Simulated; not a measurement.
## Ga4SbAs3 (ordered alloy, x = 0.25, cubic ordering, run in its primitive cell, cell built by hand): band edges, effective masses and transport

Wanted: the gap, valleys, effective masses and constant-relaxation-time transport of Ga4SbAs3 (ordered alloy, x = 0.25, cubic ordering, run in its primitive cell, cell built by hand).

Main program and level: unnamed code; DFT r2SCAN, scalar-relativistic, plane waves, PAW; PAW set soft_1.

Most raw output is cut from this account.

The structure was built from a prototype and need not be the compound's stable phase.

## 1. Starting point

The structure is cubic, space group P-43m (No. 215). The conventional cell has a = 5.764 Å, b = 5.764 Å, c = 5.764 Å, α = 90.00°, β = 90.00°, γ = 90.00°. Nearest to Sb lie 4 Ga at 2.50 Å. Nearest to As lie 4 Ga at 2.50 Å. Nearest to Ga lie 1 Sb at 2.50 Å and 3 As at 2.50 Å. Farther neighbours are not listed.

## 2. A first look on a coarse mesh

A coarse mesh with broad smearing shows cheaply whether there is a gap and how far the cell is from rest. The later settings follow from it.

input.yaml

```yaml
crystal:
  lattice:
    - [5.76375, 0.0, 0.0]
    - [0.0, 5.76375, 0.0]
    - [0.0, 0.0, 5.76375]
  atoms:
    - { symbol: Sb, position: [0.0, 0.0, 0.0] }
    - { symbol: As, position: [0.0, 0.5, 0.5] }
    - { symbol: As, position: [0.5, 0.0, 0.5] }
    - { symbol: As, position: [0.5, 0.5, 0.0] }
    - { symbol: Ga, position: [0.25, 0.25, 0.25] }
    - { symbol: Ga, position: [0.25, 0.75, 0.75] }
    - { symbol: Ga, position: [0.75, 0.25, 0.75] }
    - { symbol: Ga, position: [0.75, 0.75, 0.25] }
kpoints:
  mp_grid: { grid: [4, 4, 4] }
hamiltonian:
  xc: r2scan
  pseudopotentials: { kind: paw, paw: { folder: soft_1 } }
scf:
  occupations: { method: gaussian, width: 0.1 }
output:
  forces: true
  stress: true
  eigenvalues: true
```

Run with:

```console
> dft run input.yaml --threads 4 --pin off --max-ram 9216MiB --backend cpu --events-out ev --progress --plain --runs-dir out
```

Run time: 14 s. Hardware: 4 threads of Intel Xeon at 2.50GHz (Skylake/Cascade Lake), shared host; peak memory 1 GiB; 50 s of CPU time.

Numbers from this step:

```yaml
free_energy: -36256.7813 eV
pressure: 1.288 GPa
energy_per_atom: -4532.0977 eV
volume_per_atom: 23.93 Å³/atom
vbm_k: 0, 0, 0
cbm_k: 0, 0, 0
gap_on_the_ground_state_mesh: 0.8123 eV
direct_gap_on_the_ground_state_mesh: 0.8123 eV
```

Force by atom:

```csv
atom,x (eV/Å),y (eV/Å),z (eV/Å),size
Sb1,0.00,0.00,0.00,0.00
As2,0.00,0.00,0.00,0.00
As3,0.00,0.00,0.00,0.00
As4,0.00,0.00,0.00,0.00
Ga5,0.77,0.77,0.77,1.34
Ga6,0.77,-0.77,-0.77,1.34
Ga7,-0.77,0.77,-0.77,1.34
Ga8,-0.77,-0.77,0.77,1.34
```

The cell starts compressed (1.3 GPa), and the mesh shows a gap of 0.81 eV.

## 3. Rough relaxation

The start is far from rest, so a rough relaxation on the coarse mesh comes first.

input.yaml: that of step 2 with these lines changed.

```diff
@@ -25 +25,6 @@
   eigenvalues: true
+relax:
+  adjacent_minimum: "off"
+  f_tol: 0.05
+  max_steps: 80
+  cell: { stress_tol: 0.5 }
```

Run time: 61 s. Hardware: 4 threads; peak memory 1 GiB.

Relaxation path:

```csv
step,energy less that of the first step (eV),largest force component (eV/Å),pressure (GPa),volume (Å³)
1,0.0000,0.7717,1.29,191.48
2,-0.1302,0.4359,-0.58,195.30
3,-0.2205,0.0489,-0.16,194.08
4*,-0.2212,0.0488,-0.16,194.08
```

Relaxation steps marked * repeat the geometry before them on a plane-wave basis chosen anew for their cell, so energy and pressure can jump there.

The run keeps the 24 symmetry operations that it works with, so distortions that break them were not tested.

```csv
"conventional cell, symmetrised",before,after,change
a (Å),5.764,5.790,+0.5 %
b (Å),5.764,5.790,+0.5 %
c (Å),5.764,5.790,+0.5 %
volume (Å³/atom),23.93,24.26,+1.4 %
```

The atoms that moved most (Å, as changes of fractional coordinates times the final cell):

```csv
atom,dx,dy,dz,length
Ga7,-0.051,0.051,-0.051,0.089
Ga8,-0.051,-0.051,0.051,0.089
Ga6,0.051,-0.051,-0.051,0.089
Ga5,0.051,0.051,0.051,0.089
```

Numbers from this step:

| Item | Value |
| --- | --- |
| free energy | -36257.0025 eV |
| pressure | -0.1554 GPa |
| energy per atom | -4532.1253 eV |
| volume per atom | 24.26 Å³/atom |
| gap on the ground-state mesh | 0.4003 eV |
| direct gap on the ground-state mesh | 0.4003 eV |

The relaxation ends with a largest force component of 0.049 eV/Å and a pressure of -0.16 GPa.

## 4. Relaxing the structure

Gaps and masses hang on the geometry, which is therefore relaxed at this level first.

input.yaml

```yaml
crystal:
  lattice:
    - [5.7897588117, 0.0, 0.0]
    - [0.0, 5.7897588117, 0.0]
    - [0.0, 0.0, 5.7897588117]
  atoms:
    - { symbol: Sb, position: [0.0, 0.0, 0.0] }
    - { symbol: As, position: [0.0, 0.5, 0.5] }
    - { symbol: As, position: [0.5, 0.0, 0.5] }
    - { symbol: As, position: [0.5, 0.5, 0.0] }
    - { symbol: Ga, position: [0.2588384469, 0.2588384469, 0.2588384469] }
    - { symbol: Ga, position: [0.2588384469, 0.7411615531, 0.7411615531] }
    - { symbol: Ga, position: [0.7411615531, 0.2588384469, 0.7411615531] }
    - { symbol: Ga, position: [0.7411615531, 0.7411615531, 0.2588384469] }
kpoints:
  mp_grid: { grid: [6, 6, 6] }
hamiltonian:
  xc: r2scan
  pseudopotentials: { kind: paw, paw: { folder: soft_1 } }
scf:
  occupations: { method: gaussian, width: 0.02 }
output:
  forces: true
  stress: true
  eigenvalues: true
  write_density: true
  write_potential: true
  elf: true
  volumetric_format: npy
relax:
  adjacent_minimum: "off"
  f_tol: 0.005
  max_steps: 80
  cell: { stress_tol: 0.05 }
```

Run time: 2.2 min. Hardware: 4 threads; peak memory 1.1 GiB; 7.3 min of CPU time.

The steps of the relaxation:

```csv
step,energy less that of the first step (eV),largest force component (eV/Å),pressure (GPa),volume (Å³)
1,0.0000,0.0461,-0.13,194.08
2,0.0001,0.0527,0.11,193.50
3,-0.0011,0.0001,-0.01,193.77
4*,-0.0010,0.0001,-0.01,193.77
```

Relaxation steps marked * repeat the geometry before them on a plane-wave basis chosen anew for their cell, so energy and pressure can jump there. Relaxation step 2 was tried and not accepted.

The run keeps the 24 symmetry operations that it works with, so distortions that break them were not tested.

```csv
"conventional cell, symmetrised",before,after,change
a (Å),5.790,5.787,-0.1 %
b (Å),5.790,5.787,-0.1 %
c (Å),5.790,5.787,-0.1 %
volume (Å³/atom),24.26,24.22,-0.2 %
```

This step gave:

| Property | Result |
| --- | --- |
| free energy | -36257.0244 eV |
| pressure | -0.006067 GPa |
| energy per atom | -4532.1281 eV |
| volume per atom | 24.22 Å³/atom |
| gap on the ground-state mesh | 0.4369 eV |
| direct gap on the ground-state mesh | 0.4369 eV |

Electrostatic potential energy in the ac plane at fractional y = 1.000, with atoms of Sb and As within 0.2 Å of it. With pseudopotentials it is smooth inside the atoms' cores, unlike the true potential.

Values in eV, 16 rows by 16 columns, each cell a mean:
```
-31 -30 -18   2   9  11  11  11  11  11  11  10   7  -6 -26 -31
-28 -22  -6   6   9  11  11  11  11  11  11  10   8   2 -14 -26
 -8  -3   4   8  10  10  11  11  11  11  11  10   9   7   2  -6
  6   7   9   9  10  10  10  10  10  10  10  10  10   9   8   7
 10  10  10  10  10   9   8   6   5   7   9   9  10  10  10  10
 11  11  11  10  10   7  -1  -8  -9  -6   3   9  10  11  11  11
 11  11  11  11   9   2  -8   3   7  -3  -6   7  10  11  11  11
 11  11  11  11   9  -2  -4  10  11   7  -9   5  10  11  11  11
 11  11  11  11   9   0  -6   8  10   3  -8   6  10  11  11  11
 11  11  11  10   9   5  -6  -6  -4  -8  -1   8  10  11  11  11
 11  11  10  10  10   9   5   0  -2   2   7   9  10  10  11  11
  9   9  10  10  10  10   9   9   9   9  10  10  10  10   9   9
  1   4   7   9  10  10  10  11  11  11  10  10   9   8   6   2
-21 -14  -1   7  10  10  11  11  11  11  11  10   9   4  -6 -18
-31 -29 -14   4   9  11  11  11  11  11  11  10   7  -3 -22 -30
-31 -31 -21   1   9  11  11  11  11  11  11  10   6  -8 -28 -31
```
Columns run along a (5.8 Å; values clipped at the 3rd and 97th percentile), rows up along c (5.8 Å). Atoms in or near the plane, at fractional coordinates: Sb at (0.00, 0.00), As at (0.50, 0.50).

ELF in the ac plane at fractional y = 1.000, with atoms of Sb and As within 0.2 Å of it. It is the smooth field of the valence electrons, not physical close to the nuclei.

Ten even steps from '0' (0.01) to '9' (0.69), each cell a mean:
```
0147720000147630
2468620000147753
5687521111136876
7775334565434677
5433468999853344
1112599989984111
0003798436995100
0003796113896100
0003797314995100
0012699768984100
3222489999963222
6654346777543567
6787422333235787
4578521000137864
1257620000147641
0146630000157520
```
Columns run along a (5.8 Å), rows up along c (5.8 Å). Atoms in or near the plane, at fractional coordinates: Sb at (0.00, 0.00), As at (0.50, 0.50).

Valence density in the ac plane at fractional y = 1.000, with atoms of Sb and As within 0.2 Å of it. It is the smooth field of the valence electrons, not physical close to the nuclei.

Values in e/Å³, 16 rows by 16 columns, each cell a mean:
```
11  5  1  0  0  0  0  0  0  0  0  0  0  1  2  8
 3  2  1  0  0  0  0  0  0  0  0  0  0  0  1  2
 1  0  0  0  0  0  0  0  0  0  0  0  0  0  0  1
 0  0  0  0  0  0  0  0  0  0  0  0  0  0  0  0
 0  0  0  0  0  0  0  0  0  0  0  0  0  0  0  0
 0  0  0  0  0  0  0  1  1  1  0  0  0  0  0  0
 0  0  0  0  0  0  1  6  9  3  1  0  0  0  0  0
 0  0  0  0  0  0  2 20 33  9  1  0  0  0  0  0
 0  0  0  0  0  0  2 13 20  6  1  0  0  0  0  0
 0  0  0  0  0  0  1  2  2  1  0  0  0  0  0  0
 0  0  0  0  0  0  0  0  0  0  0  0  0  0  0  0
 0  0  0  0  0  0  0  0  0  0  0  0  0  0  0  0
 0  0  0  0  0  0  0  0  0  0  0  0  0  0  0  0
 1  1  0  0  0  0  0  0  0  0  0  0  0  0  1  1
 7  3  1  0  0  0  0  0  0  0  0  0  0  0  2  5
14  7  1  0  0  0  0  0  0  0  0  0  0  1  3 11
```
Columns run along a (5.8 Å), rows up along c (5.8 Å). Atoms in or near the plane, at fractional coordinates: Sb at (0.00, 0.00), As at (0.50, 0.50).

## 5. Tight relaxation

The runs that follow take small differences, which need a base closer to rest than an ordinary relaxation gives.

input.yaml

```yaml
crystal:
  lattice:
    - [5.786703457, 0.0, 0.0]
    - [0.0, 5.786703457, 0.0]
    - [0.0, 0.0, 5.786703457]
  atoms:
    - { symbol: Sb, position: [0.0, 0.0, 0.0] }
    - { symbol: As, position: [0.0, 0.5, 0.5] }
    - { symbol: As, position: [0.5, 0.0, 0.5] }
    - { symbol: As, position: [0.5, 0.5, 0.0] }
    - { symbol: Ga, position: [0.258297746, 0.258297746, 0.258297746] }
    - { symbol: Ga, position: [0.258297746, 0.741702254, 0.741702254] }
    - { symbol: Ga, position: [0.741702254, 0.258297746, 0.741702254] }
    - { symbol: Ga, position: [0.741702254, 0.741702254, 0.258297746] }
kpoints:
  mp_grid: { grid: [6, 6, 6] }
hamiltonian:
  xc: r2scan
  pseudopotentials: { kind: paw, paw: { folder: soft_1 } }
scf:
  occupations: { method: fixed }
output:
  forces: true
  stress: true
  eigenvalues: true
relax:
  adjacent_minimum: "off"
  f_tol: 0.001
  max_steps: 60
  cell: { stress_tol: 0.01 }
```

Wall time 69 s (4 threads); peak memory 1.1 GiB; 3.8 min of CPU time.

Little changed from the start: no atom moved by 0.005 Å and no cell edge by 0.1 %.

## 6. Band mesh and path

A mesh of 8×8×8 points at fixed density shows where the extrema lie and feeds the interpolation.

input.yaml, the sections that differ from step 5:

```yaml
kpoints:
  mp_grid: { grid: [6, 6, 6] }
  band_path:
    path:
      - [[0.0, 0.0, 0.0], [0.0, 0.5, 0.0], [0.5, 0.5, 0.0], [0.0, 0.0, 0.0], [0.5, 0.5, 0.5], [0.0, 0.5, 0.0]]
      - [[0.5, 0.5, 0.5], [0.5, 0.5, 0.0]]
    npoints: 8
scf:
  occupations: { method: gaussian, width: 0.01 }
  n_extra_bands: 14
output:
  eigenvalues: true
  boltztrap: { nscf_kmesh: [8, 8, 8] }
checkpoint:
  read: start.run
  write: ck
  compress: false
  write_wavefunctions: false
  write_every: 100000
# crystal, hamiltonian: as in step 5
# relax: removed
```

Elapsed: 73 s, on 4 threads; peak memory 1.2 GiB; 4.4 min of CPU time.

The electronic bands at the labelled points (eV, zero at the Fermi level of the run; v1 is the highest filled band, c1 the lowest empty one):

```csv
point,v4,v3,v2,v1,c1,c2,c3,c4
Γ,-2.94,-0.22,-0.22,-0.22,0.22,1.46,1.46,1.46
halfway,-2.74,-2.13,-0.89,-0.89,1.27,1.87,2.21,2.50
X,-2.21,-2.21,-1.73,-1.73,1.69,1.85,2.91,3.40
halfway,-2.58,-2.54,-1.63,-1.42,2.60,2.82,3.08,3.18
M,-1.89,-1.65,-1.26,-1.26,2.32,2.32,2.68,2.93
halfway,-2.65,-2.58,-1.58,-0.51,1.67,2.10,2.43,2.76
Γ,-2.94,-0.22,-0.22,-0.22,0.22,1.46,1.46,1.46
halfway,-2.34,-2.34,-0.89,-0.89,1.18,2.04,2.04,2.27
R,-1.60,-1.03,-1.03,-1.03,0.64,0.64,0.64,1.65
halfway,-2.01,-1.97,-1.81,-1.43,1.87,2.15,2.71,3.13
X,-2.21,-2.21,-1.73,-1.73,1.69,1.85,2.91,3.40
jump to R,-1.60,-1.03,-1.03,-1.03,0.64,0.64,0.64,1.65
halfway,-1.85,-1.62,-1.20,-1.20,1.71,1.71,1.79,2.63
M,-1.89,-1.65,-1.26,-1.26,2.32,2.32,2.68,2.93
```

On this path the gap is direct, 0.44 eV, with the valence top at Γ and the conduction bottom at Γ.

## 7. Effective masses

The curvature is taken from levels at small steps around each extremum, in 13 directions and at two step lengths.

input.yaml, the sections that differ from step 6:

```yaml
kpoints:
  mp_grid: { grid: [6, 6, 6] }
output:
  eigenvalues: true
  eigenstates:
    kpoints:
      - [0.0, 0.0, 0.0]
      - [0.00736786, 0.0, 0.0]
      - [0.0, 0.00736786, 0.0]
      - [0.0, 0.0, 0.00736786]
      - [0.005209864, 0.005209864, 0.0]
      - [0.005209864, -0.005209864, 0.0]
      - [0.005209864, 0.0, 0.005209864]
      - [0.005209864, 0.0, -0.005209864]
      [... 151 more points cut here ...]
# crystal, hamiltonian, scf, checkpoint: as in step 6
```

The job ended after 3 min (4 threads; peak memory 1.9 GiB; 11 min of CPU time).

Numbers from this step:

```yaml
gap: 0.4369 eV
least_direct_gap_at_the_extrema: 0.4369 eV
```

Principal masses from central differences at 0.008 and 0.03 1/Å; none where several bands meet, where no mass tensor could be fitted or where the gap at the point is too small for a parabola. Band extrema:

```csv
band,point,k1,k2,k3,valleys in the zone,degeneracy,E - E_VBM (eV),direct gap there (eV),m1 (m_e),m2 (m_e),m3 (m_e),DOS mass of one valley (m_e),conductivity mass (m_e),non-parabolicity (1/eV)
conduction,Γ,0,0,0,1,1,0.4369,0.4369,0.0348,0.0348,0.0348,0.0348,0.0348,2.5
conduction,R,-0.5,-0.5,-0.5,1,3,0.8629,1.679,-,-,-,-,-,-
valence,Γ,0,0,0,1,3,0,0.4369,-,-,-,-,-,-
```

Cartesian directions of the cell. Directional masses, by row:

```csv
band,point,branch from the edge,offset from the edge (eV),m along 100 (m_e),m along 010 (m_e),m along 001 (m_e),m along 110 (m_e),m along 101 (m_e),m along 011 (m_e),m along 111 (m_e)
conduction,Γ,1,0,0.0347,0.0347,0.0347,0.0348,0.0348,0.0348,0.0348
conduction,R,1,0,0.153,0.153,0.153,0.248,0.248,0.248,0.315
conduction,R,2,0,0.143,0.143,0.143,0.143,0.143,0.143,0.115
conduction,R,3,0,0.143,0.143,0.143,0.105,0.105,0.105,0.115
valence,Γ,1,0,0.319,0.319,0.319,2.08,2.08,2.08,0.736
valence,Γ,2,0,0.319,0.319,0.319,0.319,0.319,0.319,0.736
valence,Γ,3,0,0.0319,0.0319,0.0319,0.0294,0.0294,0.0294,0.0287
```

Band alignment, in eV, zero at the valence-band maximum:

```csv
,energy (eV)
conduction Γ,0.44
conduction R,0.86
conduction R,0.86
conduction R,0.86
valence Γ,0.00
valence Γ,0.00
valence Γ,0.00
```

The refined gap is 0.437 eV, within a few meV of the value on the ground-state mesh. The valence top is threefold here, which spin–orbit coupling would split.

(Part 1 of 2 ends here.)

[Launcher and loader lines and one remark on files are left out of these logs.]

[Logs are printed without paths, hosts, clocks, repeated set-up lines and the standing remarks that a program may print on its own settings, such as how far it seeks lower states.]

[Hosts, paths, dates, database ids (printed as entryN), source tags and the programs' standing remarks are cut or masked in the printed files.]
